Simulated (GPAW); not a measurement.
Entries from a set of simulations; values are calculated unless marked as measured.

```
! title: A 8-layer slab of Cr(100) in an electric field
! method: GPAW, PAW setups; slab in vacuum (and 2 further levels or steps)
! program: GPAW 26.7.0
! settings of one run: mode pw, cutoff 400 eV, PBE, k mesh (11, 11), fermi-dirac smearing, smearing width 0.1 eV, nbands 160, dipole on, probe 5.8 Å, collinear spin, starting moments 2 -2 2 -2 2 -2 2 -2 μB
! cost: 9 runs, 10 h in all on 1 thread of Arm Neoverse N1, shared host (the runs of this entry)
! notes: One magnetic start was tried; another order may lie lower. The in-plane lattice was kept as typed, which isn’t the functional’s own and leaves some strain; spin-orbit coupling and temperature are left out.
! work function, upper and lower face: 3.712 and 3.696 eV
! dipole along the normal: 4.1e-4 e Å, near the numerical noise
! induced dipole per field: 0.635 e Å per V/Å
! out-of-plane polarisability per area, α/(ε0 A): 13.8 Å
CELL_PARAMETERS angstrom
2.88000 0.00000 0.00000
0.00000 2.88000 0.00000
0.00000 0.00000 26.08000
ATOMIC_POSITIONS crystal
Cr 0.50000 0.50000 0.30675
Cr 0.00000 0.00000 0.36196
Cr 0.50000 0.50000 0.41718
Cr 0.00000 0.00000 0.47239
Cr 0.50000 0.50000 0.52785
Cr 0.00000 0.00000 0.58225
Cr 0.50000 0.50000 0.63953
Cr 0.00000 0.00000 0.69156
```

[Logs are printed without paths, hosts, clocks, repeated set-up lines and the standing remarks that a program may print on its own settings, such as how far it seeks lower states.]

[Hosts, paths, dates, database ids (printed as entryN), source tags and the programs' standing remarks are cut or masked in the printed files.]
